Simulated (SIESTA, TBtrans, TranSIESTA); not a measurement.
# Transport through 1 layer of NaF(001) between Mo(100) leads, first of a series, part 2 of 5

How does the conductance change along a series of junctions, the first being 1 layer of NaF(001) between Mo(100) leads? The current runs along the third cell vector; the first and last atoms are layers of the leads.

SIESTA 5.4.2, TranSIESTA 5.4.2 and TBtrans 5.4.2; LDA, numerical atomic orbitals (SZP), PseudoDojo norm-conserving files converted to PSML; Green functions with half-infinite leads (the session's first sound run).

So far. Step 2 (One principal layer of the lead): SIESTA lists orbital radii in bohr. The longest on the lead's atoms, 7.67 bohr, is 4.06 Å, so two such orbitals overlap up to 8.12 Å; the nearest atoms of layers two apart are 8.21 Å apart. The projectors of the pseudopotentials let the Hamiltonian reach a little farther than the overlap.

### 3. The junction at zero bias, 15 atoms, case layers 1

This step: LDA, numerical atomic orbitals (SZP), PseudoDojo norm-conserving files converted to PSML; open system by non-equilibrium Green functions (TranSIESTA 5.4.2).

Now the junction itself. A periodic cycle gives a start, then the density is found from Green functions with open boundaries, summed on a complex contour that starts below the deepest valence shell.

Input file DEV.fdf:

```
SystemLabel DEV
NumberOfAtoms 15
NumberOfSpecies 3
%block ChemicalSpeciesLabel
  1 42 Mo
  2 9 F
  3 11 Na
%endblock ChemicalSpeciesLabel
LatticeConstant 1.0 Ang
%block LatticeVectors
  3.160000 0.000000 0.000000
  0.000000 3.160000 0.000000
  0.000000 0.000000 23.960000
%endblock LatticeVectors
AtomicCoordinatesFormat Ang
%block AtomicCoordinatesAndAtomicSpecies
  0.000000 0.000000 0.790000 1
  1.580000 1.580000 2.370000 1
  0.000000 0.000000 3.950000 1
  1.580000 1.580000 5.530000 1
  0.000000 0.000000 7.110000 1
  1.580000 1.580000 8.690000 1
  1.580000 1.580000 11.190000 2
  0.000000 0.000000 11.190000 3
  1.580000 1.580000 13.690000 1
  0.000000 0.000000 15.270000 1
  1.580000 1.580000 16.850000 1
  0.000000 0.000000 18.430000 1
  1.580000 1.580000 20.010000 1
  0.000000 0.000000 21.590000 1
  1.580000 1.580000 23.170000 1
%endblock AtomicCoordinatesAndAtomicSpecies
XC.Functional LDA
XC.Authors PW92
PAO.BasisSize SZP
PAO.EnergyShift 0.01 Ry
PAO.SplitNorm 0.15
Mesh.Cutoff 300 Ry
ElectronicTemperature 300 K
Spin non-polarized
MaxSCFIterations 200
SCF.MustConverge true
SCF.DM.Tolerance 0.002
SCF.H.Tolerance 0.03 eV
TS.SCF.DM.Tolerance 0.0001
TS.SCF.H.Tolerance 2.205e-04 Ry
SCF.Mixer.Method Pulay
SCF.Mixer.Weight 0.05
SCF.Mixer.History 10
WriteMullikenPop 1
%block kgrid.MonkhorstPack
  8 0 0 0.0
  0 8 0 0.0
  0 0 2 0.0
%endblock kgrid.MonkhorstPack
%block TS.Elecs
  Left
  Right
%endblock TS.Elecs
%block TS.Elec.Left
  HS ELEC.TSHS
  DM-init bulk
  chemical-potential Left
  semi-inf-direction -A3
  electrode-position 1
  bulk true
  Eta 0.0001 eV
  Out-of-core true
  tbt.Out-of-core false
%endblock TS.Elec.Left
%block TS.Elec.Right
  HS ELEC.TSHS
  DM-init bulk
  chemical-potential Right
  semi-inf-direction +A3
  electrode-position end -1
  bulk true
  Eta 0.0001 eV
  Out-of-core true
  tbt.Out-of-core false
%endblock TS.Elec.Right
%block TS.ChemPots
  Left
  Right
%endblock TS.ChemPots
%block TS.ChemPot.Left
  mu V/2
  contour.eq
    begin
      C-Left
      T-Left
    end
%endblock TS.ChemPot.Left
%block TS.Contour.C-Left
  part circle
  from -80.0 eV + V/2 to -10 kT + V/2
  points 40
  method g-legendre
%endblock TS.Contour.C-Left
%block TS.Contour.T-Left
  part tail
  from prev to inf
  points 10
  method g-fermi
%endblock TS.Contour.T-Left
%block TS.ChemPot.Right
  mu -V/2
  contour.eq
    begin
      C-Right
      T-Right
    end
%endblock TS.ChemPot.Right
%block TS.Contour.C-Right
  part circle
  from -80.0 eV - V/2 to -10 kT - V/2
  points 40
  method g-legendre
%endblock TS.Contour.C-Right
%block TS.Contour.T-Right
  part tail
  from prev to inf
  points 10
  method g-fermi
%endblock TS.Contour.T-Right
TS.Elecs.Neglect.Principal true
TS.Contours.Eq.Pole 2.5 eV
%block TS.Contours.nEq
  neq
%endblock TS.Contours.nEq
%block TS.Contour.nEq.neq
  part line
  from -|V|/2 - 5 kT to |V|/2 + 5 kT
  delta 0.02 eV
  method mid-rule
%endblock TS.Contour.nEq.neq
Diag.ParallelOverK true
SaveElectrostaticPotential true
DM.UseSaveDM true
SolutionMethod transiesta
TS.Voltage 0 eV
TS.SCF.dQ.Converge false
TS.Contours.nEq.Eta 0.005 eV
```

Launch:

```console
OMP_NUM_THREADS=1 mpirun -n 4 siesta DEV.fdf > s0.scf0.out
```

What it wrote:

```text
[set-up: chosen lines alone; mixer, timer, moment and ruler lines and repeats of a warning are left out throughout]
                           *  WELCOME TO SIESTA  *
reinit: Reading from file DEV.fdf
reinit: System Label: DEV
Semicore shell(s) with  8 electrons included in the valence for Mo
Semicore shell(s) with  8 electrons included in the valence for Na
# WARNING: This information might be incomplete!
siesta: System type = bulk
initatomlists: Number of atoms, orbitals, and projectors:     15   186   255
redata: Spin configuration                          = none
redata: Mesh Cutoff                                 =   300.0000 Ry
redata: Max. number of SCF Iter                     =      200
Total number of electrons:   198.000000
siesta: k-grid: Number of k-points = 77
Electrode: Left has very few k-points in the semi-infinite direction, at least 20 is recommended.
ts: Voltage                                         =    0.0000 Volts
ts: Electronic temperature                          =  300.000000 K
ts: Solution method                                 =    BTD
ts:           >> Electrodes <<
ts: >> Left
ts:   Semi-infinite direction for electrode         = negative wrt. E3
ts:   Chemical shift                                =    0.000000 eV
ts:   Electronic temperature                        =  300.000000 K
ts:   Bulk H, S in electrode region                 =    T
ts: >> Right
ts:   Semi-infinite direction for electrode         = positive wrt. E3
ts:   Chemical shift                                =    0.000000 eV
ts:   Electronic temperature                        =  300.000000 K
ts:   Bulk H, S in electrode region                 =    T
ts:            >> Residual contour <<
ts:    Number of poles                              =   16
ts:          >> Equilibrium contour <<
 Left principal cell is perfect!
 Right principal cell is perfect!
Attempting to read DM, EDM from TSDE file... Failed...
Attempting to read DM from file... Failed...
transiesta: Initialization run using siesta
InitMesh: MESH = 36 x 36 x 250 = 324000
InitMesh: Mesh cutoff (required, used) =   300.000   300.890 Ry
[...]
iscf     Eharris(eV)        E_KS(eV)     FreeEng(eV)     dDmax    Ef(eV) dHmax(eV)
   scf:    1   -26667.748481   -26762.170499   -26762.189686  0.618317 -2.304234 56.020414
   scf:    2   -25536.841191   -26409.413777   -26409.433577  0.398240 -1.133735238.998674
   scf:    3   -26789.271601   -26778.772374   -26778.787634  0.334959 -2.205510  9.015452
   scf:    4   -26782.902318   -26780.977457   -26780.991352  0.051220 -2.335164  5.690759
   scf:    5   -26784.826953   -26783.914025   -26783.931228  0.117949 -2.720750 16.511709
   scf:    6   -26787.718923   -26786.261905   -26786.280509  0.072196 -3.318839 11.846354
   scf:    7   -26787.162513   -26786.803981   -26786.821984  0.015796 -3.381321  9.270374
   scf:    8   -26778.806599   -26785.314039   -26785.332808  0.065941 -3.664529 17.496111
   scf:    9   -26786.318869   -26787.818045   -26787.839925  0.069734 -3.817623  4.543082
   scf:   10   -26787.956125   -26787.893655   -26787.915894  0.006718 -3.830609  3.821216
   scf:   11   -26788.025806   -26787.995394   -26788.017630  0.009278 -3.827165  1.085351
   scf:   12   -26787.999646   -26787.997900   -26788.020142  0.001766 -3.829438  0.731255
   scf:   13   -26787.914266   -26787.975618   -26787.997869  0.007549 -3.836295  1.752652
   scf:   14   -26787.995036   -26788.000688   -26788.023040  0.007432 -3.840904  0.321668
   scf:   15   -26787.996364   -26788.000145   -26788.022514  0.000953 -3.845513  0.429250
   scf:   16   -26788.001477   -26788.001305   -26788.023666  0.000716 -3.843711  0.032683
   scf:   17   -26788.001329   -26788.001320   -26788.023683  0.000204 -3.844187  0.016329
SCF Convergence by DM+H criterion
max |DM_out - DM_in|         :     0.0002038645
max |H_out - H_in|      (eV) :     0.0163290457
SCF cycle converged after 17 iterations
[...]
*  WELCOME TO TRANSIESTA  *
[...]
transiesta: Initializing bulk DM in electrodes.
[...]
transiesta: Charge distribution, target =    198.00000
Total charge                  [Q]  :    198.01483
Device                        [D]  :     84.86568
Left                          [E1] :    54.83851
Left                 / device [C1] :     1.15747
Right                         [E2] :    54.83851
Right                / device [C2] :     1.15317
Other                         [O]  :      1.16149
Excess charge                [dQ]  :  1.48307E-02
ts-q:         D        E1        C1        E2        C2         dQ
ts-q:    84.948    54.839     0.802    54.839     0.733 -0.678E+00
[...]
iscf     Eharris(eV)        E_KS(eV)     FreeEng(eV)     dDmax    Ef(eV) dHmax(eV)
ts-scf:    1   -33402.682904   -33422.134326   -33422.134326  0.081099 -3.844187  7.357295
ts-q:    85.845    54.839     1.668    54.839     1.681  0.203E+01
ts-scf:    2   -33461.870805   -33465.083113   -33465.083113  0.165605 -3.844187 22.221492
ts-q:    84.761    54.839     1.395    54.839     1.365  0.360E+00
ts-scf:    3   -33423.832429   -33447.720146   -33447.720146  0.114684 -3.844187  7.375687
[... further lines left out ...]
ts-q:    84.862    54.839     1.159    54.839     1.155  0.143E-01
ts-scf:    9   -33438.306033   -33438.544379   -33438.544379  0.005748 -3.844187  0.192123
ts-q:    84.855    54.839     1.132    54.839     1.129 -0.453E-01
ts-scf:   10   -33435.916869   -33437.243953   -33437.243953  0.003242 -3.844187  0.505116
ts-q:    84.860    54.839     1.159    54.839     1.152  0.965E-02
ts-scf:   11   -33439.353427   -33438.301187   -33438.301187  0.003315 -3.844187  0.128363
ts-q:    84.860    54.839     1.149    54.839     1.143 -0.971E-02
ts-scf:   12   -33437.280707   -33437.792545   -33437.792545  0.001876 -3.844187  0.143981
ts-q:    84.860    54.839     1.151    54.839     1.146 -0.457E-02
ts-scf:   13   -33438.029736   -33437.910980   -33437.910980  0.000512 -3.844187  0.052901
ts-q:    84.859    54.839     1.156    54.839     1.150  0.361E-02
ts-scf:   14   -33438.406213   -33438.158471   -33438.158471  0.000668 -3.844187  0.042063
ts-q:    84.859    54.839     1.155    54.839     1.151  0.336E-02
ts-scf:   15   -33438.133641   -33438.146079   -33438.146079  0.000121 -3.844187  0.072600
ts-q:    84.859    54.839     1.154    54.839     1.148 -0.601E-03
ts-scf:   16   -33437.960283   -33438.053357   -33438.053357  0.000295 -3.844187  0.013236
ts-q:    84.859    54.839     1.154    54.839     1.148 -0.249E-03
ts-scf:   17   -33438.054429   -33438.053881   -33438.053881  0.000063 -3.844187  0.003636
ts-q:    84.859    54.839     1.154    54.839     1.148  0.656E-04
ts-scf:   18   -33438.064383   -33438.059121   -33438.059121  0.000136 -3.844187  0.001099
ts-q:    84.859    54.839     1.154    54.839     1.148 -0.844E-04
ts-scf:   19   -33438.063706   -33438.061419   -33438.061419  0.000113 -3.844187  0.002849
ts-q:    84.859    54.839     1.154    54.839     1.148 -0.702E-05
ts-scf:   20   -33438.067172   -33438.064292   -33438.064292  0.000050 -3.844187  0.001983
SCF Convergence by DM+H criterion
max |DM_out - DM_in|         :     0.0000497725
max |H_out - H_in|      (eV) :     0.0019833745
     Q(TS) - Q(dev)          :    -0.0000070176
SCF cycle converged after 20 iterations
[...]
siesta: E_KS(eV) =           -26787.5536
[...]
Max    1.414545    constrained
[...]
Max    1.414545    constrained
[...]
transiesta: Charge distribution, target =    198.00000
Total charge                  [Q]  :    197.99999
Device                        [D]  :     84.85917
Left                          [E1] :    54.83851
Left                 / device [C1] :     1.15388
Right                         [E2] :    54.83851
Right                / device [C2] :     1.14843
Other                         [O]  :      1.16149
Excess charge                [dQ]  : -7.01755E-06
[...]
siesta: Final energy (eV):
siesta:  Band Struct. =   -5634.136049
siesta:       Kinetic =    9029.253084
siesta:       Hartree =    6197.953127
siesta:         Edftu =       0.000000
siesta:       Eso     =       0.000000
siesta:    Ext. field =       0.000000
siesta:         Exch. =   -3553.019999
siesta:         Corr. =    -392.447905
siesta:     Bulk bias =       0.000000
siesta:   Exch.-corr. =   -3945.467903
siesta:  Ion-electron =  -22892.704150
siesta:       Ion-ion =  -15176.587768
siesta:       Ekinion =       0.000000
siesta: D3 dispersion =       0.000000
siesta:         Total =  -26787.553611
ts:         E-dN  =       0.000000
ts:     Band Stru =   -2397.105995
ts:       Kinetic =    4229.736569
ts:      Ion-elec =  -24743.698317
ts:         Total =  -33438.064292
siesta:         Fermi =      -3.844187
siesta: Atomic forces (eV/Ang):
siesta:      1   -0.000000   -0.000000   -0.019760
siesta:      2    0.000000    0.000000   -0.000544
siesta:      3    0.000000    0.000000    0.227969
siesta:      4   -0.000000    0.000000   -0.497440
siesta:      5   -0.000000   -0.000000    1.297627
siesta:      6   -0.000000   -0.000000   -1.064090
siesta:      7    0.000000    0.000000   -0.007504
siesta:      8    0.000000    0.000000   -0.001004
siesta:      9   -0.000000   -0.000000    1.414545
siesta:     10    0.000000   -0.000000   -1.292100
siesta:     11   -0.000000   -0.000000   -0.281257
siesta:     12   -0.000000   -0.000000    0.229705
siesta:     13    0.000000    0.000000    0.018415
siesta:     14   -0.000000    0.000000   -0.032070
siesta:     15   -0.000000   -0.000000    0.015612
siesta: ----------------------------------------
siesta:    Tot   -0.000000   -0.000000    0.008105
[...]
WARNING: BASIS_ENTHALPY and BASIS_HARRIS_ENTHALPY files are deprecated. They will be removed in future releases.
[...]
Mulliken Atomic Populations:
Atom #   charge [q] valence [e]  Species
     1     0.000012   13.999988  Mo
     2     0.000756   13.999244  Mo
     3    -0.000952   14.000952  Mo
     4     0.003988   13.996012  Mo
     5     0.028422   13.971578  Mo
     6    -0.104188   14.104188  Mo
     7    -0.261680    7.261680  F
     8     0.407326    8.592674  Na
     9    -0.103988   14.103988  Mo
    10     0.012576   13.987424  Mo
    11     0.011203   13.988797  Mo
    12     0.006231   13.993769  Mo
    13     0.000395   13.999605  Mo
    14    -0.000082   14.000082  Mo
    15    -0.000013   14.000013  Mo
--------------------
 Total     0.000007
[...]
Job completed
Job completed
```

Wall time 84 s (4 MPI ranks of Arm Neoverse V1, shared host); peak memory 0.95 GiB.

This step gave:

```
orbitals                         : 186
excess charge of the open region : -7.02e-6 e
```

The open region is not held to a fixed charge; it ends 7.0e-6 electron under neutrality, which is small. The largest force on an atom between the electrode layers and over 3 Å from them is 1.4 eV/Å, so this geometry lies well off its minimum at this level.

### 4. Transmission at zero bias, 15 atoms, case layers 1

This step: LDA, numerical atomic orbitals (SZP), PseudoDojo norm-conserving files converted to PSML; open system by non-equilibrium Green functions (TBtrans 5.4.2).

T(E) comes from the Green function of the saved Hamiltonian with both leads attached, energy by energy.

Input file TBT.fdf:

```
TS.Voltage 0 eV
%block TBT.k
  16 0 0 0.0
  0 16 0 0.0
  0 0 1 0.0
%endblock TBT.k
%block TBT.Contour.line
  from -1.02 eV to 1.02 eV
  delta 0.04 eV
  method mid-rule
%endblock TBT.Contour.line
TBT.T.Bulk true
TBT.DOS.Gf true
TBT.T.Eig 0
TBT.Elecs.Eta 0.0001 eV
%include DEV.fdf
```

Launch:

```console
OMP_NUM_THREADS=1 mpirun -n 4 tbtrans TBT.fdf > s0.tbt0.out
```

What it wrote:

```text
[set-up: chosen lines alone; mixer, timer, moment and ruler lines and repeats of a warning are left out throughout]
                           *  WELCOME TO TBtrans  *
reinit: Reading from file TBT.fdf
reinit: System Label: DEV
tbt: Number of transport k-points = 130
tbt: Electronic temperature (reference)             =  300.0000 K
tbt: No applied bias
tbt:           >> Electrodes <<
tbt: >> Left
tbt:   Chemical shift                               =    0.000000 eV
tbt:   Electronic temperature                       =  300.000000 K
tbt:   Electrode self-energy imaginary Eta          =  0.1000E-03 eV
tbt: >> Right
tbt:   Chemical shift                               =    0.000000 eV
tbt:   Electronic temperature                       =  300.000000 K
tbt:   Electrode self-energy imaginary Eta          =  0.1000E-03 eV
ts:              >> TBtrans contour <<
 Left principal cell is perfect!
 Right principal cell is perfect!
Region (7): [A]-device
  [ 5 -- 11 ]
  [ 1 -- 4 ]
  [ 5 -- 8 ]
  [ 12 -- 15 ]
  [ 8 -- 11 ]
Region (3): [TRI] device region
tbt: [memory] sum of electrode and sparse: 4.346 MB
tbt: Estimated file size of DEV.TBT.nc: 4.789 MB
[...]
Currents (ensure entire Fermi function window):
Left -> Right, V [V] / I [A]:  0.00000     V /  0.00000     A
Left -> Right, V [V] / P [W]:  0.00000     V /  0.00000     W
```

The job ended after 31 s (4 MPI ranks; peak memory 0.17 GiB).

Numbers from this step:

* transmission at the Fermi level: 0.08979
* open channels of the lead: 1.695
* conductance: 0.08792 G₀
* conductance per area: 6.82e13 S/m²

One spin. The transmission by energy, zero at the Fermi level:

energy (eV), transmission and a bar from the least value:
```
   -1.000      0.044 
   -0.960      0.050 #
   -0.880      0.052 ##
   -0.840      0.065 ####
   -0.800      0.067 ####
   -0.720      0.072 #####
   -0.680      0.095 ##########
   -0.640      0.101 ###########
   -0.560      0.122 ###############
   -0.520      0.128 ################
   -0.480      0.132 #################
   -0.440      0.121 ###############
   -0.400      0.109 ############
   -0.360      0.091 #########
   -0.280      0.090 #########
   -0.240      0.075 ######
   -0.200      0.076 ######
   -0.160      0.094 #########
   -0.120      0.078 #######
   -0.080      0.083 #######
   -0.040      0.091 #########
    0.000      0.090 #########
    0.040      0.086 ########
    0.080      0.082 #######
    0.120      0.087 ########
    0.200      0.084 ########
    0.240      0.107 ############
    0.280      0.127 ################
    0.360      0.127 ################
    0.400      0.149 ####################
    0.440      0.144 ###################
    0.520      0.146 ###################
    0.560      0.171 ########################
    0.600      0.175 #########################
    0.640      0.153 #####################
    0.680      0.155 #####################
    0.720      0.161 ######################
    0.800      0.178 #########################
    0.840      0.201 ##############################
    0.880      0.202 ##############################
    0.960      0.184 ###########################
    1.000      0.179 ##########################
```

At the mean Fermi level; k in fractions of b1, b2. Transmission by k, the first 40 of 130 rows:

| k1 | k2 | weight | t |
| --- | --- | --- | --- |
| -0.4375 | 0 | 0.007812 | 0.1692 |
| -0.375 | 0 | 0.007812 | 0.1169 |
| -0.3125 | 0 | 0.007812 | 0.006437 |
| -0.25 | 0 | 0.007812 | 0.003817 |
| -0.1875 | 0 | 0.007812 | 0.005127 |
| -0.125 | 0 | 0.007812 | 0.7891 |
| -0.0625 | 0 | 0.007812 | 0.2316 |
| 0 | 0 | 0.003906 | 0.01911 |
| 0.5 | 0 | 0.003906 | 0.1883 |
| -0.4375 | 0.0625 | 0.007812 | 0.129 |
| -0.375 | 0.0625 | 0.007812 | 0.08613 |
| -0.3125 | 0.0625 | 0.007812 | 0.008493 |
| -0.25 | 0.0625 | 0.007812 | 0.005431 |
| -0.1875 | 0.0625 | 0.007812 | 0.01087 |
| -0.125 | 0.0625 | 0.007812 | 0.4191 |
| -0.0625 | 0.0625 | 0.007812 | 0.2281 |
| 0 | 0.0625 | 0.007812 | 0.2316 |
| 0.0625 | 0.0625 | 0.007812 | 0.2281 |
| 0.125 | 0.0625 | 0.007812 | 0.4191 |
| 0.1875 | 0.0625 | 0.007812 | 0.01087 |
| 0.25 | 0.0625 | 0.007812 | 0.005431 |
| 0.3125 | 0.0625 | 0.007812 | 0.008493 |
| 0.375 | 0.0625 | 0.007812 | 0.08613 |
| 0.4375 | 0.0625 | 0.007812 | 0.129 |
| 0.5 | 0.0625 | 0.007812 | 0.1611 |
| -0.4375 | 0.125 | 0.007812 | 0.6914 |
| -0.375 | 0.125 | 0.007812 | 0.1073 |
| -0.3125 | 0.125 | 0.007812 | 4.43e-8 |
| -0.25 | 0.125 | 0.007812 | 0.00592 |
| -0.1875 | 0.125 | 0.007812 | 0.02715 |
| -0.125 | 0.125 | 0.007812 | 0.1003 |
| -0.0625 | 0.125 | 0.007812 | 0.4191 |
| 0 | 0.125 | 0.007812 | 0.7891 |
| 0.0625 | 0.125 | 0.007812 | 0.4191 |
| 0.125 | 0.125 | 0.007812 | 0.1003 |
| 0.1875 | 0.125 | 0.007812 | 0.02715 |
| 0.25 | 0.125 | 0.007812 | 0.00592 |
| 0.3125 | 0.125 | 0.007812 | 4.43e-8 |
| 0.375 | 0.125 | 0.007812 | 0.1073 |
| 0.4375 | 0.125 | 0.007812 | 0.6914 |

Mulliken DOS an atom, one spin over height of the atomic layer and energy from the Fermi level.

log10 of the mean of each cell in states/eV. Values, 12 rows by 6 columns:
```
-0.2 -0.2 -1.6 -0.2 -0.3 -0.1
-0.3 -0.3 -1.7 -0.3 -0.4 -0.2
-0.4 -0.3 -1.6 -0.3 -0.5 -0.3
-0.5 -0.4 -1.7 -0.4 -0.6 -0.4
-0.6  0.0 -1.6  0.1 -0.7 -0.4
-0.3  0.9 -1.8  0.8 -0.5  0.0
-0.7 -0.3 -1.7 -0.3 -0.7 -0.6
-0.7 -0.2 -1.6 -0.2 -0.7 -0.7
-0.5  0.0 -1.5  0.0 -0.5 -0.7
-0.4  0.0 -1.5  0.0 -0.4 -0.6
-0.5 -0.2 -1.7 -0.2 -0.5 -0.6
-0.5 -0.3 -1.8 -0.3 -0.5 -0.6
```
Columns: height of the atomic layer (Å) from 7.11 to 16.9 (not evenly spaced); rows upwards: energy from the Fermi level (eV) from -1 to 1.

One spin. The open channels of the lead by energy, zero at the Fermi level:

energy (eV), open channels of the lead and a bar from the least value:
```
   -1.000       1.84 ######
   -0.920       1.79 #####
   -0.800       1.76 ####
   -0.720       1.69 ###
   -0.600       1.66 ##
   -0.520       1.62 #
   -0.440       1.57 
   -0.320       1.57 
   -0.240       1.57 
   -0.160       1.66 ##
   -0.040       1.68 ##
    0.000       1.69 ###
    0.040       1.73 ###
    0.160       1.71 ###
    0.240       1.91 #######
    0.320       2.07 ###########
    0.440       2.35 ################
    0.520       2.41 ##################
    0.600       2.40 #################
    0.720       2.54 ####################
    0.800       2.62 ######################
    0.920       2.94 #############################
    1.000       2.99 ##############################
```

The conductance is 0.0879 G0. By hand: With G0 = 2e²/h = 77.48 µS, G = 0.0879 × 77.48 µS = 6.81 µS, a resistance of 147 kΩ a cell. Per area that is a resistance of 0.0147 Ω µm², or 13.9 fΩ m² once the contact resistance of the lead's 1.700 channels (thermal mean) is taken off.

(Part 2 of 5 ends here.)

[Logs are printed without paths, hosts, clocks, repeated set-up lines and the standing remarks that a program may print on its own settings, such as how far it seeks lower states.]

[Hosts, paths, dates, database ids (printed as entryN), source tags and the programs' standing remarks are cut or masked in the printed files.]

[The hand estimate by Mott's formula is printed only where it lies within 25 % of the full integral.]
